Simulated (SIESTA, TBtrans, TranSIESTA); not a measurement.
# two K(100) faces with their outer planes 3.2 Å apart: electron transport, part 5 of 5

How does two K(100) faces with their outer planes 3.2 Å apart carry current as the voltage rises? The current runs along the third cell vector; the first and last atoms are layers of the leads.

SIESTA 5.4.2, TranSIESTA 5.4.2 and TBtrans 5.4.2; PBEsol, numerical atomic orbitals (SZP), PseudoDojo norm-conserving files converted to PSML; Green functions with half-infinite leads (the session's first sound run).

So far, transmission at the Fermi level: step 4 (transmission at zero bias, case first run) 1.14; step 12 (bias 1.25 V) 0.781; step 13 (bias 1.5 V) 0.561; step 16 (case bias reversed, bias -0.25 V) 1.06; step 17 (case bias reversed, bias -0.5 V) 0.981.

**19. Transmission and current under bias, case bias reversed, bias -0.75 V**

This step: PBEsol, numerical atomic orbitals (SZP), PseudoDojo norm-conserving files converted to PSML; open system by non-equilibrium Green functions (TBtrans 5.4.2).

TBT.fdf

```
TS.Voltage -0.75 eV
%block TBT.k
  10 0 0 0.0
  0 10 0 0.0
  0 0 1 0.0
%endblock TBT.k
%block TBT.Contour.line
  from -1.02 eV to 1.02 eV
  delta 0.04 eV
  method mid-rule
%endblock TBT.Contour.line
TBT.T.Bulk true
TBT.DOS.Gf true
TBT.T.Eig 0
TBT.Elecs.Eta 0.0001 eV
%include DEV.fdf
```

Launch:

```bash
$ OMP_NUM_THREADS=1 mpirun -n 4 tbtrans TBT.fdf > reverse.tbt-0.75.out
```

What it wrote:

```text
[set-up: chosen lines alone; mixer, timer, moment and ruler lines and repeats of a warning are left out throughout]
                           *  WELCOME TO TBtrans  *
reinit: Reading from file TBT.fdf
reinit: System Label: DEV
tbt: Number of transport k-points = 52
tbt: Electronic temperature (reference)             =  300.0000 K
tbt: Voltage                                        =   -0.7500 Volts
tbt:           >> Electrodes <<
tbt: >> Left
tbt:   Chemical shift                               =   -0.375000 eV
tbt:   Electronic temperature                       =  300.000000 K
[...]
tbt:   Chemical shift                               =    0.375000 eV
tbt:   Electronic temperature                       =  300.000000 K
tbt:   Electrode self-energy imaginary Eta          =  0.1000E-03 eV
ts:              >> TBtrans contour <<
 Left principal cell is perfect!
 Right principal cell is perfect!
Region (4): [A]-device
  [ 5 -- 8 ]
  [ 1 -- 4 ]
  [ 5 -- 8 ]
  [ 9 -- 12 ]
  [ 5 -- 8 ]
Region (2): [TRI] device region
tbt: [memory] sum of electrode and sparse: 594.500 kB
tbt: Estimated file size of DEV.TBT.nc: 1.006 MB
[...]
Currents (ensure entire Fermi function window):
Left -> Right, V [V] / I [A]: -.750000     V / -.261725E-04 A
Left -> Right, V [V] / P [W]: -.750000     V / -.103830E-04 W
```

Elapsed: 5 s, on 4 MPI ranks of Arm Neoverse V1, shared host; peak memory 0.22 GiB.

One spin; bias -0.75 V. Table of transmission by energy, zero at the mean Fermi level:

energy (eV), transmission and a bar from the least value:
```
   -1.000       0.39 
   -0.960       0.40 
   -0.880       0.41 #
   -0.840       0.44 ##
   -0.800       0.49 ####
   -0.720       0.54 ######
   -0.680       0.55 ######
   -0.640       0.58 #######
   -0.560       0.63 #########
   -0.520       0.64 #########
   -0.440       0.65 ##########
   -0.400       0.66 ##########
   -0.360       0.67 ###########
   -0.280       0.79 ###############
   -0.240       0.81 ################
   -0.200       0.83 ################
   -0.120       0.88 ##################
   -0.080       0.90 ###################
   -0.040       0.91 ####################
    0.000       0.92 ####################
    0.040       0.93 ####################
    0.080       0.96 #####################
    0.120       0.97 ######################
    0.200       1.03 ########################
    0.240       1.02 ########################
    0.280       1.01 #######################
    0.360       0.95 #####################
    0.400       0.91 ####################
    0.440       0.86 ##################
    0.520       0.95 #####################
    0.560       1.09 ##########################
    0.600       1.11 ###########################
    0.640       1.02 ########################
    0.680       1.05 #########################
    0.720       1.00 #######################
    0.800       0.95 #####################
    0.840       1.05 ########################
    0.880       1.11 ###########################
    0.920       1.19 ##############################
    0.960       1.18 #############################
    1.000       1.17 #############################
```

The current is -52.3 μA for both spins, so I/V is 0.901 G0. TBtrans prints one spin, half of that. By hand: Landauer's sum over the window from -0.375 to 0.375 eV: T at five even points is 0.666, 0.829, 0.922, 1.02, 0.939, Simpson's rule gives a mean of 0.904, and I ≈ 77.48 µS × 0.904 × -0.75 V = -52.5 μA, with sharp Fermi edges.

**20. Comparing the runs**

The runs compared:

| bias (V) | current (A, both spins) |
| --- | --- |
| -0.75 | -5.23e-5 |
| -0.5 | -3.93e-5 |
| -0.25 | -2.11e-5 |
| 0.25 | 2.11e-5 |
| 0.5 | 3.93e-5 |
| 0.75 | 5.23e-5 |
| 1 | 6.19e-5 |
| 1.25 | 6.84e-5 |
| 1.5 | 7.68e-5 |

The runs together. The transmission by energy, zero at the mean Fermi level:

| energy (eV) | -0.75 = 0.75 | -0.25 = 0.25 | 1 | 1.5 |
| --- | --- | --- | --- | --- |
| -1.000 | 0.386 | 0.580 | 0.317 | 0.190 |
| -0.920 | 0.406 | 0.583 | 0.357 | 0.224 |
| -0.840 | 0.440 | 0.661 | 0.397 | 0.301 |
| -0.760 | 0.512 | 0.662 | 0.414 | 0.336 |
| -0.680 | 0.552 | 0.665 | 0.478 | 0.351 |
| -0.600 | 0.615 | 0.774 | 0.535 | 0.415 |
| -0.520 | 0.639 | 0.861 | 0.571 | 0.429 |
| -0.440 | 0.653 | 0.860 | 0.628 | 0.487 |
| -0.360 | 0.671 | 0.938 | 0.649 | 0.554 |
| -0.280 | 0.789 | 0.940 | 0.662 | 0.578 |
| -0.200 | 0.826 | 0.980 | 0.728 | 0.646 |
| -0.120 | 0.876 | 0.985 | 0.806 | 0.664 |
| -0.040 | 0.912 | 1.06 | 0.836 | 0.632 |
| 0.000 | 0.922 | 1.06 | 0.868 | 0.561 |
| 0.040 | 0.934 | 1.10 | 0.895 | 0.624 |
| 0.120 | 0.968 | 1.18 | 0.884 | 0.718 |
| 0.200 | 1.03 | 1.18 | 0.838 | 0.767 |
| 0.280 | 1.01 | 1.26 | 0.847 | 0.711 |
| 0.360 | 0.954 | 1.34 | 0.874 | 0.729 |
| 0.440 | 0.864 | 1.34 | 0.990 | 0.712 |
| 0.520 | 0.950 | 1.36 | 0.928 | 0.804 |
| 0.600 | 1.11 | 1.22 | 0.885 | 0.951 |
| 0.680 | 1.05 | 1.09 | 0.894 | 1.01 |
| 0.760 | 1.02 | 1.05 | 1.09 | 1.05 |
| 0.840 | 1.05 | 1.15 | 1.14 | 1.06 |
| 0.920 | 1.19 | 0.876 | 1.24 | 1.03 |
| 1.000 | 1.17 | 0.849 | 1.21 | 1.01 |

**21. Current against voltage, case bias reversed**

This step: PBEsol, numerical atomic orbitals (SZP), PseudoDojo norm-conserving files converted to PSML; open system by non-equilibrium Green functions (SIESTA post-processed).

Table of current through one cell, both spins by bias:

| bias (V) | self-consistent (μA) | from the zero-bias transmission (μA) |
| --- | --- | --- |
| 0.000 | 0 | 0 |
| -0.250 | -21.1 | -21.8 |
| -0.500 | -39.3 | -43.7 |
| -0.750 | -52.3 | -65.6 |

**22. The junction at zero bias: weight = 0.01 and history = 3**

This step: PBEsol, numerical atomic orbitals (SZP), PseudoDojo norm-conserving files converted to PSML; open system by non-equilibrium Green functions (TranSIESTA 5.4.2).

Changed here: weight 0.01, history 3. The mixing changes the road to self-consistency and should leave the result alone.

DEV.fdf

```
SystemLabel DEV
NumberOfAtoms 12
NumberOfSpecies 1
%block ChemicalSpeciesLabel
  1 19 K
%endblock ChemicalSpeciesLabel
LatticeConstant 1.0 Ang
%block LatticeVectors
  5.280000 0.000000 0.000000
  0.000000 5.280000 0.000000
  0.000000 0.000000 32.240000
%endblock LatticeVectors
AtomicCoordinatesFormat Ang
%block AtomicCoordinatesAndAtomicSpecies
  0.000000 0.000000 1.320000 1
  2.640000 2.640000 3.960000 1
  0.000000 0.000000 6.600000 1
  2.640000 2.640000 9.240000 1
  0.000000 0.000000 11.880000 1
  2.640000 2.640000 14.520000 1
  0.000000 0.000000 17.720000 1
  2.640000 2.640000 20.360000 1
  0.000000 0.000000 23.000000 1
  2.640000 2.640000 25.640000 1
  0.000000 0.000000 28.280000 1
  2.640000 2.640000 30.920000 1
%endblock AtomicCoordinatesAndAtomicSpecies
XC.Functional GGA
XC.Authors PBEsol
PAO.BasisSize SZP
PAO.EnergyShift 0.01 Ry
PAO.SplitNorm 0.15
Mesh.Cutoff 300 Ry
ElectronicTemperature 300 K
Spin non-polarized
MaxSCFIterations 200
SCF.MustConverge true
SCF.DM.Tolerance 0.002
SCF.H.Tolerance 0.03 eV
TS.SCF.DM.Tolerance 0.0001
TS.SCF.H.Tolerance 2.205e-04 Ry
SCF.Mixer.Method Pulay
SCF.Mixer.Weight 0.01
SCF.Mixer.History 3
WriteMullikenPop 1
%block kgrid.MonkhorstPack
  6 0 0 0.0
  0 6 0 0.0
  0 0 2 0.0
%endblock kgrid.MonkhorstPack
%block TS.Elecs
  Left
  Right
%endblock TS.Elecs
%block TS.Elec.Left
  HS ELEC.TSHS
  DM-init bulk
  chemical-potential Left
  semi-inf-direction -A3
  electrode-position 1
  bulk true
  Eta 0.0001 eV
  Out-of-core true
  tbt.Out-of-core false
%endblock TS.Elec.Left
%block TS.Elec.Right
  HS ELEC.TSHS
  DM-init bulk
  chemical-potential Right
  semi-inf-direction +A3
  electrode-position end -1
  bulk true
  Eta 0.0001 eV
  Out-of-core true
  tbt.Out-of-core false
%endblock TS.Elec.Right
%block TS.ChemPots
  Left
  Right
%endblock TS.ChemPots
%block TS.ChemPot.Left
  mu V/2
  contour.eq
    begin
      C-Left
      T-Left
    end
%endblock TS.ChemPot.Left
%block TS.Contour.C-Left
  part circle
  from -60.0 eV + V/2 to -10 kT + V/2
  points 40
  method g-legendre
%endblock TS.Contour.C-Left
%block TS.Contour.T-Left
  part tail
  from prev to inf
  points 10
  method g-fermi
%endblock TS.Contour.T-Left
%block TS.ChemPot.Right
  mu -V/2
  contour.eq
    begin
      C-Right
      T-Right
    end
%endblock TS.ChemPot.Right
%block TS.Contour.C-Right
  part circle
  from -60.0 eV - V/2 to -10 kT - V/2
  points 40
  method g-legendre
%endblock TS.Contour.C-Right
%block TS.Contour.T-Right
  part tail
  from prev to inf
  points 10
  method g-fermi
%endblock TS.Contour.T-Right
TS.Elecs.Neglect.Principal true
TS.Contours.Eq.Pole 2.5 eV
%block TS.Contours.nEq
  neq
%endblock TS.Contours.nEq
%block TS.Contour.nEq.neq
  part line
  from -|V|/2 - 5 kT to |V|/2 + 5 kT
  delta 0.02 eV
  method mid-rule
%endblock TS.Contour.nEq.neq
Diag.ParallelOverK true
SaveElectrostaticPotential true
DM.UseSaveDM true
SolutionMethod transiesta
TS.Voltage 0 eV
TS.SCF.dQ.Converge false
TS.Contours.nEq.Eta 0.005 eV
```

Launch:

```bash
$ OMP_NUM_THREADS=1 mpirun -n 4 siesta DEV.fdf > main.v0.scf0.out
```

What it wrote:

```text
[...]
initatomlists: Number of atoms, orbitals, and projectors:     12    96   216
siesta: k-grid: Number of k-points = 46
ts: Voltage                                         =    0.0000 Volts
Attempting to read DM, EDM from TSDE file... Failed...
Attempting to read DM from file... Failed...
InitMesh: MESH = 60 x 60 x 360 = 1296000
[...]
iscf     Eharris(eV)        E_KS(eV)     FreeEng(eV)     dDmax    Ef(eV) dHmax(eV)
[...]
ts-scf:   14   -12931.361219   -12931.361403   -12931.361403  0.000003 -2.800016  0.003327
[...]
ts-scf:   16   -12931.354556   -12931.356574   -12931.356574  0.000109 -2.800016  0.002732
ts-q:    35.738    35.734     0.265    35.734     0.265  0.237E-02
ts-scf:   17   -12931.356276   -12931.356425   -12931.356425  0.000012 -2.800016  0.002687
[...]
SCF Convergence by DM+H criterion
max |DM_out - DM_in|         :     0.0000124523
max |H_out - H_in|      (eV) :     0.0026870218
     Q(TS) - Q(dev)          :     0.0023714541
SCF cycle converged after 17 iterations
Total charge                  [Q]  :    108.00237
Excess charge                [dQ]  :  2.37145E-03
siesta:         Total =   -9786.434893
siesta:         Fermi =      -2.800016
Job completed
```

Elapsed: 32 s, on 4 MPI ranks; peak memory 1 GiB.

This step gave:

- excess charge of the open region: 0.00237 e

The open region is not held to a fixed charge; it ends 0.0024 electron over neutrality, which is small.

**23. Transmission at zero bias: weight = 0.01 and history = 3**

This step: PBEsol, numerical atomic orbitals (SZP), PseudoDojo norm-conserving files converted to PSML; open system by non-equilibrium Green functions (TBtrans 5.4.2).

TBT.fdf: that of step 19 with these lines changed.

```diff
@@ -1,2 +1,2 @@
-TS.Voltage -0.75 eV
+TS.Voltage 0 eV
 %block TBT.k
```

Launch:

```bash
$ OMP_NUM_THREADS=1 mpirun -n 4 tbtrans TBT.fdf > main.v0.tbt0.out
```

What it wrote:

```text
[set-up: chosen lines alone; mixer, timer, moment and ruler lines and repeats of a warning are left out throughout]
                           *  WELCOME TO TBtrans  *
reinit: Reading from file TBT.fdf
reinit: System Label: DEV
tbt: Number of transport k-points = 52
tbt: Electronic temperature (reference)             =  300.0000 K
tbt: No applied bias
tbt:           >> Electrodes <<
tbt: >> Left
tbt:   Chemical shift                               =    0.000000 eV
tbt:   Electronic temperature                       =  300.000000 K
[...]
tbt:   Chemical shift                               =    0.000000 eV
tbt:   Electronic temperature                       =  300.000000 K
tbt:   Electrode self-energy imaginary Eta          =  0.1000E-03 eV
ts:              >> TBtrans contour <<
 Left principal cell is perfect!
 Right principal cell is perfect!
Region (4): [A]-device
  [ 5 -- 8 ]
  [ 1 -- 4 ]
  [ 5 -- 8 ]
  [ 9 -- 12 ]
  [ 5 -- 8 ]
Region (2): [TRI] device region
tbt: [memory] sum of electrode and sparse: 594.500 kB
tbt: Estimated file size of DEV.TBT.nc: 1.006 MB
[...]
Currents (ensure entire Fermi function window):
Left -> Right, V [V] / I [A]:  0.00000     V /  0.00000     A
Left -> Right, V [V] / P [W]:  0.00000     V /  0.00000     W
```

Wall time 5 s (4 MPI ranks); peak memory 0.22 GiB.

Numbers from this step:

```
transmission at the Fermi level : 1.139
thermopower                     : -3.826 μV/K
```

One spin. The transmission by energy, zero at the Fermi level:

energy (eV), transmission and a bar from the least value:
```
   -1.000       0.59 
   -0.920       0.63 #
   -0.800       0.66 ##
   -0.720       0.69 ###
   -0.600       0.82 #######
   -0.520       0.84 ########
   -0.440       0.90 ##########
   -0.320       0.94 ###########
   -0.240       0.97 ############
   -0.160       1.03 ##############
   -0.040       1.11 #################
    0.000       1.14 #################
    0.040       1.15 ##################
    0.160       1.22 ####################
    0.240       1.29 ######################
    0.320       1.32 #######################
    0.440       1.38 #########################
    0.520       1.41 ##########################
    0.600       1.42 ##########################
    0.720       1.36 ########################
    0.800       1.26 #####################
    0.840       1.39 #########################
    0.920       1.52 #############################
    0.960       1.53 ##############################
    1.000       1.47 ############################
```

The conductance is 1.13 G0, within 0.5 % of that of the case first run. Per area that is a resistance of 0.00318 Ω µm², or 0.189 fΩ m² once the contact resistance of the lead's 1.203 channels (thermal mean) is taken off.

**24. Current against voltage, case weight 0.01, history 3**

This step: PBEsol, numerical atomic orbitals (SZP), PseudoDojo norm-conserving files converted to PSML; open system by non-equilibrium Green functions (SIESTA post-processed).

The run finished with changed settings (weight = 0.01 and history = 3); it serves as a test.

**25. Summary of results**

```
conductance, first run                            : 1.13 G₀
conductance, weight 0.01, history 3, no harm here : 1.13 G₀
current at 1.5 V, first run                       : 76.8 μA
current at -0.75 V, bias reversed                 : -52.3 μA
```

**Reading.** The junction conducts 1.13 G0 at zero bias and carries 76.8 μA at 1.5 V. At ±0.75 V the two polarities carry the same current, as the symmetry of the junction demands. In the case first run the junction passes 94 % of what the lead's channels allow, close to ballistic. At 1.5 V the self-consistent current is 0.59 times what the zero-bias transmission gives. The geometry stands as built, unrelaxed. The transverse mesh and the energy step were not refined, so the conductance is not shown to be converged. TranSIESTA warns that the electrodes have fewer than the 20 k-points along the current that it recommends. Of the session's 34 records, 12 are not shown: repeated electrode runs and relaxations, cycles of the same form as earlier ones, some side tests of settings, or summaries that rest on unsound runs.

[Logs are printed without paths, hosts, clocks, repeated set-up lines and the standing remarks that a program may print on its own settings, such as how far it seeks lower states.]

[Hosts, paths, dates, database ids (printed as entryN), source tags and the programs' standing remarks are cut or masked in the printed files.]

[The hand estimate by Mott's formula is printed only where it lies within 25 % of the full integral.]
